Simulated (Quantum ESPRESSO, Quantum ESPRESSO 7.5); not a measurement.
# 1T-TiSe2, 1 layer: solver and mixing choices

Wanted: time, iterations and memory of 1T-TiSe2, 1 layer by eigensolver and mixing.

Main program and level: Quantum ESPRESSO 7.5; plane-wave DFT, PBE, PseudoDojo norm-conserving pseudopotentials.

### Step 1. The starting structure

The cell holds 3 atoms: 2 Se and 1 Ti. Its edges and angles: a = 3.540 Å, b = 3.540 Å, c = 20.405 Å, α = 90.0°, β = 90.0°, γ = 120.0°. It derives from TiSe2. Vacuum lies along c.

### Step 2. Self-consistent run: david, local-TF mixing, beta 0.4, history 8

The first run is the reference of the series.

The input, c0.in:

```
&control
  prefix = 'c0'
  outdir = './out'
  pseudo_dir = './pseudo'
  calculation = 'scf'
  tprnfor = .true.
/
&system
  ibrav = 0
  nat = 3
  ntyp = 2
  ecutwfc = 78
  ecutrho = 312
  occupations = 'smearing'
  smearing = 'fd'
  degauss = 0.004
  assume_isolated = 'esm'
  esm_bc = 'bc1'
/
&electrons
  conv_thr = 1e-07
  mixing_beta = 0.4
  electron_maxstep = 80
  mixing_mode = 'local-TF'
  diagonalization = 'david'
  mixing_ndim = 8
/
ATOMIC_SPECIES
  Se  78.9710  Se.dojo-sr-pbe-0.4.1-standard.upf
  Ti  47.8670  Ti.dojo-sr-pbe-0.4.1-standard.upf
CELL_PARAMETERS angstrom
  3.54000000000000 0.00000000000000 0.00000000000000
  -1.77000000000000 3.06572992939691 0.00000000000000
  0.00000000000000 0.00000000000000 20.40493759120487
ATOMIC_POSITIONS crystal
  Se  0.666666666667 0.333333333333 -0.083434158423
  Ti  0.000000000000 0.000000000000 0.000000000000
  Se  0.333333333333 0.666666666667 0.083434158423
K_POINTS automatic
  12 12 1 0 0 0
```

Launch:

```
> OMP_NUM_THREADS=1 mpirun -n 4 pw.x -nk 4 -in c0.in > c0.out
```

Output:

```text
Program PWSCF v.7.5 starts
[citation notice left out]

     Parallel version (MPI & OpenMP), running on       4 processor cores
     Number of MPI processes:                 4
     Threads/MPI process:                     1

     MPI processes distributed on     1 nodes
[...]
Current dimensions of program PWSCF are:
     Max number of different atomic species (ntypx) = 10
     Max number of k-points (npk) =  40000
     Max angular momentum in pseudopotentials (lmaxx) =  4
     Message from routine setup:
     using ibrav=0 with symmetry is DISCOURAGED, use correct ibrav instead

     K-points division:     npool     =       4
     Subspace diagonalization in iterative solution of the eigenvalue problem:
     a serial algorithm will be used

     G-vector sticks info
     --------------------
     sticks:   dense  smooth     PW     G-vecs:    dense   smooth      PW
     Sum         955     955    283               139219   139219   21303

     Using Slab Decomposition

     bravais-lattice index     =            0
     lattice parameter (alat)  =       6.6896  a.u.
     unit-cell volume          =    1494.4075 (a.u.)^3
     number of atoms/cell      =            3
     number of atomic types    =            2
     number of electrons       =        44.00
     number of Kohn-Sham states=           26
     kinetic-energy cutoff     =      78.0000  Ry
     charge density cutoff     =     312.0000  Ry
     scf convergence threshold =      1.0E-07
     mixing beta               =       0.4000
     number of iterations used =            8  local-TF  mixing
     Exchange-correlation= PBE
                           (   1   4   3   4   0   0   0)

     Effective Screening Medium Method
     =================================
     Boundary Conditions: Vacuum-Slab-Vacuum
     total charge in unit cell        =   0.0000
     grid points for fit at edges     =        4

     celldm(1)=   6.689630  celldm(2)=   0.000000  celldm(3)=   0.000000
     celldm(4)=   0.000000  celldm(5)=   0.000000  celldm(6)=   0.000000

     crystal axes: (cart. coord. in units of alat)
               a(1) = (   1.000000   0.000000   0.000000 )
               a(2) = (  -0.500000   0.866025   0.000000 )
               a(3) = (   0.000000   0.000000   5.764107 )

     reciprocal axes: (cart. coord. in units 2 pi/alat)
               b(1) = (  1.000000  0.577350 -0.000000 )
               b(2) = (  0.000000  1.154701  0.000000 )
               b(3) = (  0.000000 -0.000000  0.173487 )

     PseudoPot. # 1 for Se read from file:
     ./pseudo/Se.dojo-sr-pbe-0.4.1-standard.upf
     Pseudo is Norm-conserving + core correction, Zval = 16.0
     Generated using ONCVPSP code by D. R. Hamann
     Using radial grid of 1214 points,  6 beta functions with:
                l(1) =   0
                l(2) =   0
                l(3) =   1
                l(4) =   1
                l(5) =   2
                l(6) =   2

     PseudoPot. # 2 for Ti read from file:
     ./pseudo/Ti.dojo-sr-pbe-0.4.1-standard.upf
     Pseudo is Norm-conserving + core correction, Zval = 12.0
     Generated using ONCVPSP code by D. R. Hamann
     Using radial grid of 1586 points,  6 beta functions with:
                l(1) =   0
                l(2) =   0
                l(3) =   1
                l(4) =   1
                l(5) =   2
                l(6) =   2

     atomic species   valence    mass     pseudopotential
     Se               16.00    78.97100     Se( 1.00)
     Ti               12.00    47.86700     Ti( 1.00)

     12 Sym. Ops., with inversion, found

   Cartesian axes

     site n.     atom                  positions (alat units)
         1        Se     tau(   1) = (   0.5000000   0.2886751  -0.4809234  )
         2        Ti     tau(   2) = (   0.0000000   0.0000000   0.0000000  )
         3        Se     tau(   3) = (  -0.0000000   0.5773503   0.4809234  )

     number of k points=    19  Fermi-Dirac smearing, width (Ry)=  0.0040
                       cart. coord. in units 2pi/alat
        k(    1) = (   0.0000000   0.0000000   0.0000000), wk =   0.0138889
        k(    2) = (   0.0000000   0.0962250   0.0000000), wk =   0.0833333
        k(    3) = (   0.0000000   0.1924501   0.0000000), wk =   0.0833333
        k(    4) = (   0.0000000   0.2886751   0.0000000), wk =   0.0833333
        k(    5) = (   0.0000000   0.3849002   0.0000000), wk =   0.0833333
        k(    6) = (   0.0000000   0.4811252   0.0000000), wk =   0.0833333
        k(    7) = (   0.0000000  -0.5773503   0.0000000), wk =   0.0416667
        k(    8) = (   0.0833333   0.1443376   0.0000000), wk =   0.0833333
        k(    9) = (   0.0833333   0.2405626   0.0000000), wk =   0.1666667
        k(   10) = (   0.0833333   0.3367877   0.0000000), wk =   0.1666667
[...]
k(   19) = (   0.3333333   0.5773503   0.0000000), wk =   0.0277778

     Dense  grid:   139219 G-vectors     FFT dimensions: (  40,  40, 225)

     Estimated max dynamical RAM per process >     205.50 MB

     Estimated total dynamical RAM >     720.03 MB

     Initial potential from superposition of free atoms

     starting charge      43.9983, renormalised to      44.0000

     negative rho (up, down):  7.402E-05 0.000E+00
     Starting wfcs are   28 randomized atomic wfcs

     total cpu time spent up to now is        4.0 secs

     per-process dynamical memory:   117.3 Mb

     Self-consistent Calculation

     iteration #  1     ecut=    78.00 Ry     beta= 0.40
     Davidson diagonalization with overlap
     ethr =  1.00E-02,  avg # of iterations =  2.0

     Threshold (ethr) on eigenvalues was too large:
     Diagonalizing with lowered threshold

     Davidson diagonalization with overlap
     ethr =  7.20E-04,  avg # of iterations =  6.4

     negative rho (up, down):  4.182E-08 0.000E+00

     total cpu time spent up to now is       15.1 secs

     total energy              =    -603.85977335 Ry
     estimated scf accuracy    <       0.17751396 Ry

     iteration #  2     ecut=    78.00 Ry     beta= 0.40
[...]
total energy              =    -603.86888744 Ry
     estimated scf accuracy    <       0.03431182 Ry

     iteration #  3     ecut=    78.00 Ry     beta= 0.40
[...]
total energy              =    -603.89403414 Ry
     estimated scf accuracy    <       0.04654611 Ry

     iteration #  4     ecut=    78.00 Ry     beta= 0.40
[...]
total energy              =    -603.88401839 Ry
     estimated scf accuracy    <       0.08698159 Ry

     iteration #  5     ecut=    78.00 Ry     beta= 0.40
[...]
total energy              =    -603.87752822 Ry
     estimated scf accuracy    <       0.04182284 Ry

     iteration #  6     ecut=    78.00 Ry     beta= 0.40
[...]
total energy              =    -603.88108173 Ry
     estimated scf accuracy    <       0.00367138 Ry

     iteration #  7     ecut=    78.00 Ry     beta= 0.40
[...]
total energy              =    -603.88730581 Ry
     estimated scf accuracy    <       0.02880156 Ry

     iteration #  8     ecut=    78.00 Ry     beta= 0.40
[...]
total energy              =    -603.88665973 Ry
     estimated scf accuracy    <       0.01678504 Ry

     iteration #  9     ecut=    78.00 Ry     beta= 0.40
[...]
total energy              =    -603.88619605 Ry
     estimated scf accuracy    <       0.04349130 Ry

     iteration # 10     ecut=    78.00 Ry     beta= 0.40
[...]
total energy              =    -603.88974099 Ry
     estimated scf accuracy    <       0.01155648 Ry

     iteration # 11     ecut=    78.00 Ry     beta= 0.40
[...]
total energy              =    -603.88783762 Ry
     estimated scf accuracy    <       0.01132534 Ry

     iteration # 12     ecut=    78.00 Ry     beta= 0.40
[...]
negative rho (up, down):  5.781E-04 0.000E+00

[...]
total energy              =    -603.88401261 Ry
     estimated scf accuracy    <       0.00812128 Ry

     iteration # 13     ecut=    78.00 Ry     beta= 0.40
[...]
negative rho (up, down):  4.246E-04 0.000E+00

[...]
total energy              =    -603.88575202 Ry
     estimated scf accuracy    <       0.00051795 Ry

     iteration # 14     ecut=    78.00 Ry     beta= 0.40
[...]
negative rho (up, down):  3.928E-05 0.000E+00

[...]
total energy              =    -603.88607988 Ry
     estimated scf accuracy    <       0.00060317 Ry

[...]
iteration # 17     ecut=    78.00 Ry     beta= 0.40
[...]
negative rho (up, down):  4.503E-04 0.000E+00

[...]
total energy              =    -603.88531420 Ry
     estimated scf accuracy    <       0.00008689 Ry

     iteration # 18     ecut=    78.00 Ry     beta= 0.40
[...]
negative rho (up, down):  4.824E-04 0.000E+00

[...]
total energy              =    -603.88541199 Ry
     estimated scf accuracy    <       0.00001567 Ry

     iteration # 19     ecut=    78.00 Ry     beta= 0.40
[...]
negative rho (up, down):  4.727E-05 0.000E+00

[...]
total energy              =    -603.88535130 Ry
     estimated scf accuracy    <       0.00001722 Ry

     iteration # 20     ecut=    78.00 Ry     beta= 0.40
[...]
negative rho (up, down):  7.291E-07 0.000E+00

[...]
total energy              =    -603.88527380 Ry
     estimated scf accuracy    <       0.00002209 Ry

     iteration # 21     ecut=    78.00 Ry     beta= 0.40
[...]
negative rho (up, down):  3.576E-07 0.000E+00

[...]
total energy              =    -603.88523370 Ry
     estimated scf accuracy    <       0.00000711 Ry

     iteration # 22     ecut=    78.00 Ry     beta= 0.40
[...]
total energy              =    -603.88524791 Ry
     estimated scf accuracy    <       0.00000099 Ry

     iteration # 23     ecut=    78.00 Ry     beta= 0.40
[...]
total energy              =    -603.88524841 Ry
     estimated scf accuracy    <       0.00000031 Ry

     iteration # 24     ecut=    78.00 Ry     beta= 0.40
[...]
End of self-consistent calculation

          k = 0.0000 0.0000 0.0000 ( 17449 PWs)   bands (ev):

   -63.0704 -52.5898 -52.5898 -52.5897 -52.5897 -52.5646 -52.5646 -52.5646
   -52.5646 -52.5529 -52.5527 -39.2704 -39.2704 -39.2507 -18.6304 -18.0139
    -9.6605  -6.9917  -6.9153  -6.9153  -4.7744  -4.7686  -4.7686  -4.7035
    -4.7031  -2.3193

          k = 0.0000 0.0962 0.0000 ( 17447 PWs)   bands (ev):

   -63.0699 -52.5898 -52.5897 -52.5897 -52.5896 -52.5647 -52.5646 -52.5646
   -52.5645 -52.5529 -52.5527 -39.2754 -39.2716 -39.2497 -18.5628 -17.9730
    -9.5707  -7.4117  -6.9042  -6.6079  -5.5512  -5.1985  -4.7995  -4.3547
    -4.3250  -2.6463

          k = 0.0000 0.1925 0.0000 ( 17458 PWs)   bands (ev):

   -63.0688 -52.5898 -52.5897 -52.5894 -52.5893 -52.5648 -52.5647 -52.5646
   -52.5646 -52.5527 -52.5526 -39.2893 -39.2748 -39.2468 -18.3696 -17.8574
    -9.3162  -7.9090  -6.8930  -6.7172  -6.4570  -5.6149  -4.9021  -4.1537
    -4.0556  -3.0777

          k = 0.0000 0.2887 0.0000 ( 17406 PWs)   bands (ev):

   -63.0672 -52.5897 -52.5897 -52.5890 -52.5889 -52.5649 -52.5648 -52.5647
   -52.5645 -52.5525 -52.5524 -39.3081 -39.2792 -39.2429 -18.0819 -17.6894
    -8.9712  -8.4082  -7.8219  -6.9372  -6.6407  -5.9001  -5.0977  -3.9935
    -3.9545  -3.0569

          k = 0.0000 0.3849 0.0000 ( 17372 PWs)   bands (ev):

   -63.0656 -52.5898 -52.5896 -52.5886 -52.5885 -52.5651 -52.5648 -52.5647
   -52.5645 -52.5523 -52.5522 -39.3268 -39.2836 -39.2390 -17.7593 -17.5070
    -9.1553  -8.7844  -8.2579  -7.0548  -6.9643  -6.0298  -5.2886  -3.9459
    -3.8174  -2.4636

          k = 0.0000 0.4811 0.0000 ( 17362 PWs)   bands (ev):

   -63.0645 -52.5898 -52.5896 -52.5883 -52.5882 -52.5652 -52.5649 -52.5648
   -52.5646 -52.5521 -52.5520 -39.3405 -39.2868 -39.2361 -17.4957 -17.3599
    -9.7739  -9.0836  -7.9979  -7.1893  -7.1728  -6.0714  -5.4142  -3.9479
    -3.6571  -2.4235

[...]
the Fermi energy is    -5.3679 ev

!    total energy              =    -603.88523758 Ry
     estimated scf accuracy    <       0.00000006 Ry
     smearing contrib. (-TS)   =      -0.00063136 Ry
     internal energy E=F+TS    =    -603.88460622 Ry

     The total energy is F=E-TS. E is the sum of the following terms:
     one-electron contribution =    1764.74521567 Ry
     hartree contribution      =    -896.68515136 Ry
     xc contribution           =    -114.13015211 Ry
     ewald contribution        =   -1357.81451843 Ry

     convergence has been achieved in  24 iterations

     Forces acting on atoms (cartesian axes, Ry/au):

     atom    1 type  1   force =     0.00000000    0.00000000    0.05470901
     atom    2 type  2   force =     0.00000000    0.00000000    0.00000000
     atom    3 type  1   force =     0.00000000    0.00000000   -0.05470901

     Total force =     0.077370     Total SCF correction =     0.001392

[...]
=------------------------------------------------------------------------------=
   JOB DONE.
=------------------------------------------------------------------------------=
[...]
```

Elapsed: 2.7 min, on 4 MPI ranks of Intel Xeon Platinum 8259CL at 2.50GHz (Skylake/Cascade Lake), shared host; peak memory 0.77 GiB.

Numbers from this step:

| Quantity | Value |
| --- | --- |
| free energy | -8216.2772 eV |
| energy at zero smearing | -8216.2729 eV |
| Fermi energy | -5.368 eV |
| valence top, on the run's zero | -4.769 eV |
| conduction bottom, on the run's zero | -5.461 eV |
| vacuum line at the lower end of the cell, over the Fermi level | 5.368 eV |
| vacuum line at the upper end of the cell, over the Fermi level | 5.368 eV |

Electrostatic potential energy of an electron; zero at the Fermi level. The potential energy, planar mean by z:

```csv
z (Å),"potential energy, planar mean (eV)"
-10.0,5.37
-9.5,5.37
-9.0,5.37
-8.5,5.37
-8.0,5.37
-7.5,5.37
-7.0,5.37
-6.5,5.37
-6.0,5.37
-5.5,5.37
-5.0,5.37
-4.5,5.36
-4.0,5.32
-3.5,5.16
-3.0,4.44
-2.5,1.08
-2.0,-7.56
-1.5,-9.48
-1.0,-3.30
-0.5,-6.54
0.0,-16.7
0.5,-6.54
1.0,-3.30
1.5,-9.48
2.0,-7.56
2.5,1.08
3.0,4.44
3.5,5.16
4.0,5.32
4.5,5.36
5.0,5.37
5.5,5.37
6.0,5.37
6.5,5.37
7.0,5.37
7.5,5.37
8.0,5.37
8.5,5.37
9.0,5.37
9.5,5.37
10.0,5.37
```

The program's own clock; routines nest. Time by routine:

```csv
routine,wall time (s),calls
PWSCF,162.8,1
electrons,158.2,1
c_bands,108.1,25
cegterg,91.32,125
h_psi,78.64,826
vloc_psi,71.2,826
fftw,68.02,21938
mix_rho,29.53,25
sum_band,15.53,25
ffts,12.59,2470
v_of_rho,4.01,25
calbec,3.89,846
h_psi:calbec,3.73,826
init_run,3.47,1
```

By band count these two levels touch or overlap: there is no gap, and they are no band edges.

The vacuum levels are read from the outermost 0.7 Å of the cell on either side.

The run needed 24 iterations to bring the estimated error under 1e-07 Ry; the largest force on any atom, held or free, is 1.41 eV/Å.

Inside the slab this potential holds the local part of the pseudopotentials, which can be repulsive at the nuclei; only its value in the vacuum has a meaning of its own.

### Step 3. SCF with pw.x: david, plain mixing, beta 0.4, history 8

c1.in is the input of step 2 with these lines changed:

```diff
@@ -1,3 +1,3 @@
 &control
-  prefix = 'c0'
+  prefix = 'c1'
   outdir = './out'
@@ -23,3 +23,3 @@
   electron_maxstep = 80
-  mixing_mode = 'local-TF'
+  mixing_mode = 'plain'
   diagonalization = 'david'
```

Launch:

```
> OMP_NUM_THREADS=1 mpirun -n 4 pw.x -nk 4 -in c1.in > c1.out
```

Output:

```text
[banner, memory and clock lines left out]
Program PWSCF v.7.5 starts
[...]
Message from routine setup:
[...]
number of electrons       =        44.00
     number of Kohn-Sham states=           26
     kinetic-energy cutoff     =      78.0000  Ry
     charge density cutoff     =     312.0000  Ry
[...]
number of k points=    19  Fermi-Dirac smearing, width (Ry)=  0.0040
[...]
Dense  grid:   139219 G-vectors     FFT dimensions: (  40,  40, 225)
[...]
negative rho (up, down):  7.402E-05 0.000E+00
     Starting wfcs are   28 randomized atomic wfcs
[...]
negative rho (up, down):  6.547E-08 0.000E+00
[...]
estimated scf accuracy    <       0.17751396 Ry
[...]
estimated scf accuracy    <       1.61564818 Ry
[...]
estimated scf accuracy    <       0.01794189 Ry
[...]
estimated scf accuracy    <       0.03525122 Ry
[...]
negative rho (up, down):  9.807E-05 0.000E+00
[...]
estimated scf accuracy    <       0.01008516 Ry
[...]
estimated scf accuracy    <       0.11262561 Ry
[...]
estimated scf accuracy    <       0.00169233 Ry
[...]
estimated scf accuracy    <       0.00060142 Ry
[...]
estimated scf accuracy    <       0.00027573 Ry
[...]
estimated scf accuracy    <       0.00012097 Ry
[...]
estimated scf accuracy    <       0.00000243 Ry
[...]
estimated scf accuracy    <       0.00005696 Ry
[...]
estimated scf accuracy    <       0.00001603 Ry
[...]
estimated scf accuracy    <       0.00000481 Ry
[...]
estimated scf accuracy    <       0.00000542 Ry
[...]
estimated scf accuracy    <       0.00000757 Ry
[...]
estimated scf accuracy    <       0.00000471 Ry
[...]
negative rho (up, down):  4.637E-08 0.000E+00
[...]
estimated scf accuracy    <       0.00000040 Ry
[...]
estimated scf accuracy    <       0.00000092 Ry
[...]
estimated scf accuracy    <       0.00000045 Ry
[...]
the Fermi energy is    -5.3661 ev
!    total energy              =    -603.88523754 Ry
     estimated scf accuracy    <       0.00000008 Ry
     smearing contrib. (-TS)   =      -0.00063140 Ry
     internal energy E=F+TS    =    -603.88460614 Ry
[...]
one-electron contribution =    1764.73831519 Ry
     hartree contribution      =    -896.67853024 Ry
     xc contribution           =    -114.12987266 Ry
     ewald contribution        =   -1357.81451843 Ry
     convergence has been achieved in  21 iterations
[...]
Total force =     0.077274     Total SCF correction =     0.003393
[...]
```

Elapsed: 2.3 min, on 4 MPI ranks; peak memory 0.79 GiB; 9.2 min of CPU time.

Read from the output:

- Fermi energy: -5.366 eV
- valence top, on the run's zero: -4.767 eV
- conduction bottom, on the run's zero: -5.459 eV
- vacuum line at the lower end of the cell, over the Fermi level: 5.366 eV
- vacuum line at the upper end of the cell, over the Fermi level: 5.366 eV

The program's own clock; routines nest. Time by routine:

```
     routine  wall time (s)  calls
       PWSCF          136.8      1
   electrons            133      1
     c_bands          114.8     22
     cegterg          102.3    110
       h_psi          86.89    929
    vloc_psi          78.52    929
        fftw          72.98  23288
    sum_band           13.3     22
      calbec           4.41    949
h_psi:calbec           4.25    929
  add_vuspsi           3.56    929
    v_of_rho           3.44     22
    init_run            3.1      1
   init_us_2           2.17    230
```

By band count these two levels touch or overlap: there is no gap, and they are no band edges.

Counted from each run's own zero (the Fermi level), the vacuum level differs from the first run's by -2 meV.

(Continued in part 2 of 3.)

[Logs are printed without paths, hosts, clocks, repeated set-up lines and the standing remarks that a program may print on its own settings, such as how far it seeks lower states.]

[Hosts, paths, dates, database ids (printed as entryN), source tags and the programs' standing remarks are cut or masked in the printed files.]

[Maps of the electrostatic potential energy from the unnamed code leave out the sawtooth potential of an applied field or a dipole correction, so their vacuum need not be flat; planar profiles and work functions include it.]
